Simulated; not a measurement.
# BiH3 (model cell, started as ReO3 type): from the cell to its phonons

Aim: the vibrations of BiH3 (model cell, started as ReO3 type), their spectra, and whether the structure is stable.

Program: an electronic-structure code. Level of theory: DFT PBEsol, scalar-relativistic, plane waves, PAW. Results are calculated unless marked as measured.

The structure was built from a prototype and need not be the compound's stable phase.

**1. Starting point**

The structure is cubic, space group Pm-3m (No. 221). The conventional cell has a = 4.714 Å, b = 4.714 Å, c = 4.714 Å, α = 90.00°, β = 90.00°, γ = 90.00°. Bi has 6 H at 2.36 Å nearest. Nearest to H lie 2 Bi at 2.36 Å. Farther neighbours are not listed.

**2. Bringing the structure to rest**

Harmonic phonons are second derivatives at a point where the forces vanish, and they are wanted at zero stress, so atoms and cell are relaxed first.

The input, input.yaml:

```yaml
crystal:
  lattice:
    - [4.7142, 0.0, 0.0]
    - [0.0, 4.7142, 0.0]
    - [0.0, 0.0, 4.7142]
  atoms:
    - { symbol: Bi, position: [0.0, 0.0, 0.0] }
    - { symbol: H, position: [0.5, 0.0, 0.0] }
    - { symbol: H, position: [0.0, 0.5, 0.0] }
    - { symbol: H, position: [0.0, 0.0, 0.5] }
kpoints:
  mp_grid: { grid: [10, 10, 10] }
hamiltonian:
  xc: pbesol
scf:
  occupations: { method: gaussian, width: 0.1 }
output:
  forces: true
  stress: true
  eigenvalues: true
  write_density: true
  write_potential: true
  elf: true
  volumetric_format: npy
relax:
  adjacent_minimum: "off"
  f_tol: 0.005
  max_steps: 80
  cell: { stress_tol: 0.05 }
```

Launch:

```sh
$ dft run input.yaml --threads 4 --pin off --max-ram 7168MiB --backend cpu --events-out ev --progress --plain --runs-dir out
```

Numbers of over 12 decimals in the logs are rounded to 6 here.

Output:

```text
Engine: dft, aarch64-unknown-linux-gnu
Pseudopotentials: kind: paw
Pseudopotential: Bi, paw, valence charge 15, recommended cutoff 420 eV (normal), Bi.paw
Pseudopotential: H, paw, valence charge 1, recommended cutoff 420 eV (normal), H.paw
Functional definition: PBEsol
  exchange = pbesol_x
  correlation = pbesol_c
Crystal: 4 atoms, lattice volume = 104.767 Å³
Basis set: ecut = 420 eV, 2103 PW (Γ), exchange–correlation on 64×64×64 points (8 copies of the dense FFT grid, shifted against one another)
Bands: 13, of which v1, the nominal top of the filled ones, is band 9 counted from 1 (8 counted from 0)
Symmetry: 48 space group operations
Space group: Pm-3m (ITA 221), of the structure as read, at distance tolerance 4.7e-5 Å
k-points: 56 of 1000
Non-local potential: Bi, projectors of the file, l = 0: 2, l = 1: 2, l = 2: 2, l = 3: 2
Non-local potential: H, projectors of the file, l = 0: 2, l = 1: 1
PAW form: soft (Blöchl's): semilocal exchange-correlation on the pseudo side does not see the compensation charge
PAW frozen core: Bi, regenerated for the run's functional, and the local potential with it (the file was generated under x = pbe(κ = 0.804, μ = 0.219515), c = pbe(β = 0.066725))
PAW one-centre angular grid: Bi, 590 points (default); XC on 64 Gauss nodes
PAW one-centre angular grid: H, 110 points (default); XC on 64 Gauss nodes
Initial density: superposition of atomic densities (neutral atoms: chi_scale 0, normalization atom), corrected by the library's trained network
Initial wavefunctions: pseudopotential atomic-orbital guess
Functional: x = pbesol(κ = 0.804, μ = 0.123457), c = pbesol(β = 0.046)
SCF iter   1: F=—  HF=-12286.092136 eV  |F-HF|=—  |Δ(HF+E_count)|=         —  Δρ=3.54e-3  dr2=9.77e-3  ethr=1.77e-3  ⟨swp⟩=6.4  Hψ=4666  notcnv=0
preconditioner: auto → Resta (q_TF=auto, 2.034 Å⁻¹)  ε∞=2.5  [insulator: Δε(μ)=0.128 eV  Ē_g=8.302 eV  σ=0.100 eV  W_gap=0.63  n_scr=18 (ndim 8)  ℏωp=10.3 eV  f_vac=0.284  D(μ)=0.23/eV (n_scr^D=0)  ε∞_Penn≈2.5]
SCF iter   2: F=—  HF=-12286.089066 eV  |F-HF|=—  |Δ(HF+E_count)|=   3.07e-3  Δρ=1.23e-3  dr2=1.48e-3  ethr=5.43e-5  ⟨swp⟩=1.3  Hψ=1208  notcnv=0
SCF iter   3: F=—  HF=-12286.088648 eV  |F-HF|=—  |Δ(HF+E_count)|=   4.18e-4  Δρ=3.37e-4  dr2=1.46e-4  ethr=8.20e-6  ⟨swp⟩=2.2  Hψ=1138  notcnv=0
SCF iter   4: F=—  HF=-12286.088636 eV  |F-HF|=—  |Δ(HF+E_count)|=   1.28e-5  Δρ=8.29e-5  dr2=2.38e-5  ethr=8.09e-7  ⟨swp⟩=2.0  Hψ=870  notcnv=0
SCF iter   5: F=—  HF=-12286.088619 eV  |F-HF|=—  |Δ(HF+E_count)|=   1.72e-5  Δρ=3.35e-5  dr2=1.54e-6  ethr=1.32e-7  ⟨swp⟩=2.0  Hψ=887  notcnv=0
SCF iter   6: F=-12286.088622 eV  HF=-12286.088622 eV  |F-HF|=2.48e-8  |Δ(HF+E_count)|=   3.32e-6  Δρ=5.48e-6  dr2=5.72e-8  ethr=5.56e-10  ⟨swp⟩=9.7  Hψ=6221  notcnv=0
SCF 1 converged in 6 iterations: F = -12286.088622 eV  dr2 = 5.72e-8
  greatest PAW one-centre occupation: 0.989 electrons in one spin orbital (limit 2), on the Bi atom at site 0 (counted from 0), in its partial waves of l = 2
relax step   1: F+E_penalty+E_count = -12286.08862187 eV  Δ(F+E_penalty+E_count) = +0.000e0 eV  max|allowed force component| = 1.030e-30 eV/Å  Δτ_max = 0.0000 Å  P = -6.801 GPa  Ω = 104.767 Å³  (6 SCF iters, dr2 threshold 1.00e-7 eV, accepted)
Crystal: 4 atoms, lattice volume = 90.180 Å³
Basis set: ecut = 420 eV, 1791 PW (Γ), exchange–correlation on 64×64×64 points (8 copies of the dense FFT grid, shifted against one another)
Initial density: handed on by an earlier stage of this run
Initial wavefunctions: those handed on with the density
iter 1 solved again at ethr=2.04e-4 eV; its pass at ethr=3.10e-3 eV (dr2=3.66e-2 eV) is discarded
SCF iter   1: F=—  HF=-12286.667736 eV  |F-HF|=—  |Δ(HF+E_count)|=         —  Δρ=5.79e-3  dr2=3.56e-2  ethr=2.04e-4  ⟨swp⟩=1.0  Hψ=5605  notcnv=0
preconditioner: auto → none  [metal: Δε(μ)=0.060 eV  Ē_g=8.894 eV  σ=0.100 eV  W_gap=0.31  n_scr=18 (ndim 8)  ℏωp=11.1 eV  f_vac=0.219  D(μ)=0.48/eV (n_scr^D=0)]
SCF iter   2: F=—  HF=-12286.660128 eV  |F-HF|=—  |Δ(HF+E_count)|=   7.61e-3  Δρ=1.56e-3  dr2=3.87e-3  ethr=1.98e-4  ⟨swp⟩=1.4  Hψ=757  notcnv=0
SCF iter   3: F=—  HF=-12286.659640 eV  |F-HF|=—  |Δ(HF+E_count)|=   4.88e-4  Δρ=3.86e-4  dr2=1.86e-4  ethr=2.15e-5  ⟨swp⟩=2.1  Hψ=902  notcnv=0
SCF iter   4: F=—  HF=-12286.659641 eV  |F-HF|=—  |Δ(HF+E_count)|=   5.32e-7  Δρ=9.37e-5  dr2=5.77e-6  ethr=1.03e-6  ⟨swp⟩=3.0  Hψ=1255  notcnv=0
SCF iter   5: F=-12286.659646 eV  HF=-12286.659646 eV  |F-HF|=4.63e-7  |Δ(HF+E_count)|=   5.07e-6  Δρ=2.58e-5  dr2=3.15e-7  ethr=2.22e-9  ⟨swp⟩=13.9  Hψ=7178  notcnv=0
SCF 2 converged in 5 iterations: F = -12286.659646 eV  dr2 = 3.15e-7
  Residual-converged pass: ⟨swp⟩=1.1  Hψ=956  notcnv=0  max |occ|·‖R‖ = 7.0e-9 eV (tolerance 1.0e-8 eV)  dr2=3.15e-7  dr2_onsite=1.01e-8  max |Δocc| = 2.7e-9
relax step   2: F+E_penalty+E_count = -12286.65964646 eV  Δ(F+E_penalty+E_count) = -5.710e-1 eV  max|allowed force component| = 1.574e-31 eV/Å  Δτ_max = 0.0000 Å  P = -5.398 GPa  Ω = 90.180 Å³  energy of the carried Pulay correction = +4.829e-3 eV  (5 SCF iters, dr2 threshold 4.00e-7 eV, accepted)
Crystal: 4 atoms, lattice volume = 77.013 Å³
Basis set: ecut = 420 eV, 1503 PW (Γ), exchange–correlation on 64×64×64 points (8 copies of the dense FFT grid, shifted against one another)
iter 1 solved again at ethr=2.48e-4 eV; its pass at ethr=3.10e-3 eV (dr2=4.47e-2 eV) is discarded
SCF iter   1: F=—  HF=-12287.004287 eV  |F-HF|=—  |Δ(HF+E_count)|=         —  Δρ=6.92e-3  dr2=4.41e-2  ethr=2.48e-4  ⟨swp⟩=1.0  Hψ=5600  notcnv=0
preconditioner: auto → none  [metal: Δε(μ)=0.064 eV  Ē_g=9.490 eV  σ=0.100 eV  W_gap=0.33  n_scr=18 (ndim 8)  ℏωp=12.0 eV  f_vac=0.181  D(μ)=0.58/eV (n_scr^D=0)]
SCF iter   2: F=—  HF=-12286.994301 eV  |F-HF|=—  |Δ(HF+E_count)|=   9.99e-3  Δρ=2.12e-3  dr2=5.60e-3  ethr=2.45e-4  ⟨swp⟩=1.1  Hψ=744  notcnv=0
SCF iter   3: F=—  HF=-12286.993479 eV  |F-HF|=—  |Δ(HF+E_count)|=   8.22e-4  Δρ=3.05e-4  dr2=1.02e-4  ethr=3.11e-5  ⟨swp⟩=2.1  Hψ=881  notcnv=0
SCF iter   4: F=—  HF=-12286.993540 eV  |F-HF|=—  |Δ(HF+E_count)|=   6.05e-5  Δρ=9.97e-5  dr2=5.17e-6  ethr=5.64e-7  ⟨swp⟩=2.8  Hψ=1255  notcnv=0
SCF iter   5: F=-12286.993544 eV  HF=-12286.993543 eV  |F-HF|=4.47e-7  |Δ(HF+E_count)|=   3.90e-6  Δρ=2.56e-5  dr2=3.05e-7  ethr=2.22e-9  ⟨swp⟩=13.8  Hψ=7284  notcnv=0
SCF 3 converged in 5 iterations: F = -12286.993544 eV  dr2 = 3.05e-7
  Residual-converged pass: ⟨swp⟩=1.2  Hψ=969  notcnv=0  max |occ|·‖R‖ = 7.1e-9 eV (tolerance 1.0e-8 eV)  dr2=3.05e-7  dr2_onsite=3.79e-9  max |Δocc| = 6.8e-14
relax step   3: F+E_penalty+E_count = -12286.99354394 eV  Δ(F+E_penalty+E_count) = -3.339e-1 eV  max|allowed force component| = 1.753e-31 eV/Å  Δτ_max = 0.0000 Å  P = -2.115 GPa  Ω = 77.013 Å³  energy of the carried Pulay correction = +9.855e-3 eV  (5 SCF iters, dr2 threshold 4.00e-7 eV, accepted)
[...]
relax step   4: F+E_penalty+E_count = -12287.02328935 eV  Δ(F+E_penalty+E_count) = -2.975e-2 eV  max|allowed force component| = 1.276e-31 eV/Å  Δτ_max = 0.0000 Å  P = +1.045 GPa  Ω = 70.412 Å³  energy of the carried Pulay correction = +1.266e-2 eV  (5 SCF iters, dr2 threshold 4.00e-7 eV, accepted)
[...]
relax step   5: F+E_penalty+E_count = -12287.02847005 eV  Δ(F+E_penalty+E_count) = -5.181e-3 eV  max|allowed force component| = 1.570e-31 eV/Å  Δτ_max = 0.0000 Å  P = +0.042 GPa  Ω = 72.202 Å³  energy of the carried Pulay correction = +1.188e-2 eV  (4 SCF iters, dr2 threshold 4.00e-7 eV, accepted)
Basis set: ecut = 420 eV, 1365 PW (Γ), exchange–correlation on 60×60×60 points (8 copies of the dense FFT grid, shifted against one another)
Initial wavefunctions: pseudopotential atomic-orbital guess (no wavefunctions were taken with the density)
iter 1 solved again at ethr=3.57e-7 eV; its pass at ethr=3.10e-3 eV (dr2=6.43e-5 eV) is discarded
SCF iter   1: F=—  HF=-12287.022321 eV  |F-HF|=—  |Δ(HF+E_count)|=         —  Δρ=4.16e-4  dr2=1.44e-5  ethr=3.57e-7  ⟨swp⟩=3.3  Hψ=6354  notcnv=0
preconditioner: auto → none  [metal: Δε(μ)=0.073 eV  Ē_g=9.719 eV  σ=0.100 eV  W_gap=0.39  n_scr=18 (ndim 8)  ℏωp=12.4 eV  f_vac=0.202  D(μ)=0.51/eV (n_scr^D=0)]
SCF iter   2: F=—  HF=-12287.022372 eV  |F-HF|=—  |Δ(HF+E_count)|=   5.13e-5  Δρ=2.03e-4  dr2=2.98e-6  ethr=7.97e-8  ⟨swp⟩=2.8  Hψ=1264  notcnv=0
SCF iter   3: F=—  HF=-12287.022396 eV  |F-HF|=—  |Δ(HF+E_count)|=   2.38e-5  Δρ=2.70e-5  dr2=1.24e-7  ethr=1.65e-8  ⟨swp⟩=2.0  Hψ=955  notcnv=0
SCF iter   4: F=—  HF=-12287.022391 eV  |F-HF|=—  |Δ(HF+E_count)|=   5.25e-6  Δρ=3.14e-6  dr2=1.94e-9  ethr=6.88e-10  ⟨swp⟩=2.0  Hψ=1235  notcnv=0
SCF iter   5: F=-12287.022391 eV  HF=-12287.022391 eV  |F-HF|=3.09e-11  |Δ(HF+E_count)|=   4.84e-9  Δρ=2.39e-7  dr2=2.86e-11  ethr=1.00e-12  ⟨swp⟩=6.0  Hψ=4133  notcnv=0
SCF 6 converged in 5 iterations: F = -12287.022391 eV  dr2 = 2.86e-11
relax step   6: F+E_penalty+E_count = -12287.02239052 eV  Δ(F+E_penalty+E_count) = +6.080e-3 eV  max|allowed force component| = 2.179e-31 eV/Å  Δτ_max = 0.0000 Å  P = -0.008 GPa  Ω = 72.202 Å³  stress off target by 7.60e-3 GPa  SCF on the basis re-selected at this cell (its energy is not comparable with the rows above)  (5 SCF iters)
basis re-selected at this cell: Δ(F+E_penalty+E_count) = +6.080e-3 eV, ΔP = -0.050 GPa vs the last step (what re-selecting the basis moved, of the pressure what is left beyond the Pulay correction that the steps carried, after the strain that the cell walked since its last selection, with what the two solves' SCF thresholds leave and, on support functions, any second-order correction that the steps lacked; it is no measure of the basis error at this ecutwfc). The dense FFT grid was sized anew with the basis: this SCF ran on 30×30×30 points, the steps before it on 32×32×32, so part of this shift can come from that change (see relax.cell in the input reference). [rest of the remark cut]
SCF converged after 5 iterations
Free energy (F): -12287.022391 eV
Harris-Foulkes:  -12287.022391 eV  (|F-HF|=3.09e-11)
Internal energy: -12287.019825 eV  (E = F + TS)
E sigma→0 (E₀):  -12287.021108 eV
Entropy (-TS):   -0.002566 eV (-0.641 meV/atom)
Fermi energy:    3.577194 eV
--- Per-component energies (eV) ---
  E_band       = -211.817452
  E_kinetic    = 339.758246
  E_local      = -2083.701051  (includes V_loc(G=0)·N_el)
  E_nonlocal   = 567.243586
  E_hartree    = 715.303836
  E_xc         = -175.090335
  E_vxc        = -176.381065  (∫ρ·V_xc dr)
  E_paw        = -10511.126246  (= ΣΔE_a)
  E_vpaw       = -289.341328  (= ΣTr[D̂ρ^β])
  E_aug_tail   = -0.003742  (compensation charges beyond the density's cutoff)
  E_ewald      = -1139.493871
  E_core_change = 0.089752  (= ΣΔE_core)
  E_smearing   = -0.002566  (= −TS)
  E_closure    = 0.000000  (closes the sum)
  Σ components = -12287.022391   (vs F -12287.022391, Δ=0.00e0)
--- Forces (eV/Å), atoms counted from 1 ---
  atom   1  Bi     0.00000000    -0.00000000     0.00000000
  atom   2  H      0.00000000     0.00000000    -0.00000000
  atom   3  H      0.00000000     0.00000000     0.00000000
  atom   4  H     -0.00000000     0.00000000    -0.00000000
  max |Σ_I F_I| component: 3.12e-31 eV/Å
--- Stress (GPa, compression-positive) ---
       -0.007603       0.000000      -0.000000
        0.000000      -0.007603      -0.000000
       -0.000000      -0.000000      -0.007603
  P = ⅓ Tr σ = -0.0076 GPa (-0.076 kbar)
--- Band table (eV; the first three rows and the last of 56) ---
  k-point 0: bands = [... 5 lower, -8.9720, 1.7240, 1.7240, 3.4645, 3.4645, 3.4645, 4.8015, 10.9147]
  k-point 1: bands = [... 5 lower, -8.9228, 0.9300, 1.7384, 3.5070, 3.5070, 3.6255, 5.6496, 10.5892]
  k-point 2: bands = [... 5 lower, -8.7854, -0.3277, 1.7770, 3.6227, 3.6227, 3.8067, 7.3030, 9.9443]
  k-point 55: bands = [... 5 lower, -6.8664, -1.8891, -1.8891, -1.8891, 7.4157, 7.4157, 7.4157, 9.8734]
--- Relaxed structure (5 steps of the walk, 5 accepted, 1 SCFs on fresh bases) ---
  F+E_penalty+E_count = -12287.02239052 eV   max|allowed force component| = 2.179e-31 eV/Å   (the final SCF, on the basis selected at the relaxed cell)
  cell:  # Å, volume = 72.2022 Å³
    - [4.164059, 0, 0]
    - [0, 4.164059, 0]
    - [0, 0, 4.164059]
  atoms:
    - { symbol: Bi, position: [0, 0, 0] }
    - { symbol: H, position: [0.5, 0, 0] }
    - { symbol: H, position: [0, 0.5, 0] }
    - { symbol: H, position: [0, 0, 0.5] }
```

The job ended after 7.7 s (4 threads of Arm Neoverse V2, shared host; peak memory 0.42 GiB).

Step by step:

```
step  energy less that of the first step (eV)  largest force component (eV/Å)  pressure (GPa)  volume (Å³)
   1                                   0.0000                          0.0000           -6.80       104.77
   2                                  -0.5710                          0.0000           -5.40        90.18
   3                                  -0.9049                          0.0000           -2.12        77.01
   4                                  -0.9347                          0.0000            1.05        70.41
   5                                  -0.9398                          0.0000            0.04        72.20
  6*                                  -0.9338                          0.0000           -0.01        72.20
```

Relaxation steps marked * repeat the geometry before them on a plane-wave basis chosen anew for their cell, so energy and pressure can jump there.

The run keeps the 48 symmetry operations that it works with, so distortions that break them were not tested.

```
conventional cell, symmetrised  before  after   change
                         a (Å)   4.714  4.164  -11.7 %
                         b (Å)   4.714  4.164  -11.7 %
                         c (Å)   4.714  4.164  -11.7 %
              volume (Å³/atom)   26.19  18.05  -31.1 %
```

Final coordinates:

```xyz
4
Lattice="4.1641 0.0000 0.0000 0.0000 4.1641 0.0000 0.0000 0.0000 4.1641" Properties=species:S:1:pos:R:3 pbc="T T T"
Bi    0.0000    0.0000    0.0000
H     2.0820    0.0000    0.0000
H     0.0000    2.0820    0.0000
H     0.0000    0.0000    2.0820
```

This step gave:

```yaml
pressure: -0.007603 GPa
volume_per_atom: 18.05 Å³
gap_on_the_k_mesh: 0 eV
```

Valence density in the ac plane at fractional y = 1.000, with atoms of Bi and H within 0.2 Å of it. It is the smooth field of the valence electrons, not physical close to the nuclei.

Ten even steps from '0' (0.0 e/Å³) to '9' (7.7 e/Å³), each cell a mean:
```
87310001000147
54100000000024
11000000000001
00000000000000
00000000000000
00000000000000
10000000000001
10000000000000
00000000000000
00000000000000
11000000000001
43100000000013
86310000000147
98410011000158
```
Columns run along a (4.2 Å), rows up along c (4.2 Å). Atoms in or near the plane, at fractional coordinates: Bi at (0.00, 0.00), H at (0.50, 0.00), H at (0.00, 0.50).

ELF in the ac plane at fractional y = 1.000, with atoms of Bi and H within 0.2 Å of it. It is the smooth field of the valence electrons, not physical close to the nuclei.

Ten even steps from '0' (0.01) to '9' (1.00), each cell a mean:
```
11344799963421
23434699853432
44332378532344
33321134212233
76421000001356
99751000002589
99972000004899
99861000003799
87531000001367
44321112111244
44332367522334
33433589743343
11344799963431
21344899973421
```
Columns run along a (4.2 Å), rows up along c (4.2 Å). Atoms in or near the plane, at fractional coordinates: Bi at (0.00, 0.00), H at (0.50, 0.00), H at (0.00, 0.50).

Electrostatic potential energy in the ac plane at fractional y = 1.000, with atoms of Bi and H within 0.2 Å of it. With pseudopotentials it is smooth inside the atoms' cores, unlike the true potential.

Ten even steps from '_' (-88 eV) to '@' (7 eV), each cell a mean:
```
____==##@@@@##**%%@@%%**::__
..::**%%@@@@@@@@@@@@@@##==::
**##%%@@@@@@@@@@@@@@@@%%##**
%%%%@@@@@@@@@@@@@@@@@@@@@@%%
@@@@@@@@@@@@@@@@@@@@@@@@@@@@
##%%@@@@@@@@@@@@@@@@@@@@@@%%
==##@@@@@@@@@@@@@@@@@@@@@@**
**%%@@@@@@@@@@@@@@@@@@@@@@##
@@@@@@@@@@@@@@@@@@@@@@@@@@@@
@@@@@@@@@@@@@@@@@@@@@@@@@@@@
####%%@@@@@@@@@@@@@@@@@@%%##
--==##%%@@@@@@@@@@@@@@%%**==
____==##@@@@%%##%%@@%%##::__
____--##@@@@**==##@@%%**..__
```
Columns run along a (4.2 Å; values clipped at the 3rd and 97th percentile), rows up along c (4.2 Å). Atoms in or near the plane, at fractional coordinates: Bi at (0.00, 0.00), H at (0.50, 0.00), H at (0.00, 0.50).

In this step the volume went from 26.19 to 18.05 Å³/atom.

**3. Relaxation**

The relaxation is repeated from its end on the same settings, as a check that it has come to rest.

input.yaml, the sections that differ from step 2:

```yaml
crystal:
  lattice:
    - [4.1640590685, 0.0, 0.0]
    - [0.0, 4.1640590685, 0.0]
    - [0.0, 0.0, 4.1640590685]
  atoms:
    - { symbol: Bi, position: [0.0, 0.0, 0.0] }
    - { symbol: H, position: [0.5, 0.0, 0.0] }
    - { symbol: H, position: [0.0, 0.5, 0.0] }
    - { symbol: H, position: [0.0, 0.0, 0.5] }
output:
  forces: true
  stress: true
  eigenvalues: true
# kpoints, hamiltonian, scf, relax: as in step 2
```

Output:

```text
[...]
Crystal: 4 atoms, lattice volume = 72.202 Å³
Basis set: ecut = 420 eV, 1365 PW (Γ), exchange–correlation on 60×60×60 points (8 copies of the dense FFT grid, shifted against one another)
Bands: 13, of which v1, the nominal top of the filled ones, is band 9 counted from 1 (8 counted from 0)
Symmetry: 48 space group operations
[...]
k-points: 56 of 1000
[...]
--- Relaxed structure (1 steps of the walk, 1 accepted, 1 SCFs on fresh bases) ---
[...]
cell:  # Å, volume = 72.2022 Å³
    - [4.1640590685, 0.0, 0.0]
    - [0.0, 4.1640590685, 0.0]
    - [0.0, 0.0, 4.1640590685]
  atoms:
    - { symbol: Bi, position: [0.0, 0.0, 0.0] }
    - { symbol: H, position: [0.5, 0.0, 0.0] }
    - { symbol: H, position: [0.0, 0.5, 0.0] }
    - { symbol: H, position: [0.0, 0.0, 0.5] }
[key lines of the parts left out:]
SCF converged after 4 iterations
Free energy (F): -12287.022391 eV
Fermi energy:    3.577190 eV
P = ⅓ Tr σ = -0.0076 GPa (-0.076 kbar)
```

Elapsed: 2 s, on 4 threads; peak memory 0.37 GiB.

Little changed from the start: no atom moved by 0.005 Å and no cell edge by 0.1 %.

Numbers from this step:

```
pressure : -0.007600 GPa
```

In this step the volume went from 18.05 to 18.05 Å³/atom.

**4. Tight relaxation**

Phonons need a cell at rest on their own settings, so the relaxation is repeated with tight tolerances on forces and stress, using the mesh and the filling of the phonon run that follows.

input.yaml, the sections that differ from step 3:

```yaml
kpoints:
  mp_grid: { grid: [12, 12, 12] }
scf:
  occupations: { method: methfessel_paxton, width: 0.2 }
relax:
  adjacent_minimum: "off"
  f_tol: 0.001
  max_steps: 60
  cell: { stress_tol: 0.01 }
# crystal, hamiltonian, output: as in step 3
```

Output:

```text
[...]
Crystal: 4 atoms, lattice volume = 72.202 Å³
Basis set: ecut = 420 eV, 1365 PW (Γ), exchange–correlation on 60×60×60 points (8 copies of the dense FFT grid, shifted against one another)
Bands: 13, of which v1, the nominal top of the filled ones, is band 9 counted from 1 (8 counted from 0)
Symmetry: 48 space group operations
[...]
k-points: 84 of 1728
[...]
k-point 83: bands = [... 5 lower, -6.8535, -1.8865, -1.8865, -1.8865, 7.4214, 7.4214, 7.4214, 9.8784]
--- Relaxed structure (3 steps of the walk, 3 accepted, 1 SCFs on fresh bases) ---
[...]
cell:  # Å, volume = 72.1381 Å³
    - [4.162826, 0, 0]
    - [0, 4.162826, 0.0]
    - [0, 0.0, 4.162826]
  atoms:
    - { symbol: Bi, position: [0, 0, 0] }
    - { symbol: H, position: [0.5, 0, 0] }
    - { symbol: H, position: [0, 0.5, 0] }
    - { symbol: H, position: [0, 0, 0.5] }
[key lines of the parts left out:]
SCF converged after 4 iterations
Free energy (F): -12287.040084 eV
Fermi energy:    3.561859 eV
P = ⅓ Tr σ = -0.0002 GPa (-0.002 kbar)
```

It took 4.9 s on 4 threads; peak memory 0.4 GiB.

Little changed from the start: no atom moved by 0.005 Å and no cell edge by 0.1 %.

This step gave:

* pressure: -2.30e-4 GPa
* volume per atom: 18.03 Å³

The forces vanish by symmetry and the pressure is 0.000 GPa, within the tolerances set. The cell now holds 18.03 Å³/atom.

[end of part 1 of 2]

[Logs are printed without paths, hosts, clocks, repeated set-up lines and the standing remarks that a program may print on its own settings, such as how far it seeks lower states.]

[Hosts, paths, dates, database ids (printed as entryN), source tags and the programs' standing remarks are cut or masked in the printed files.]
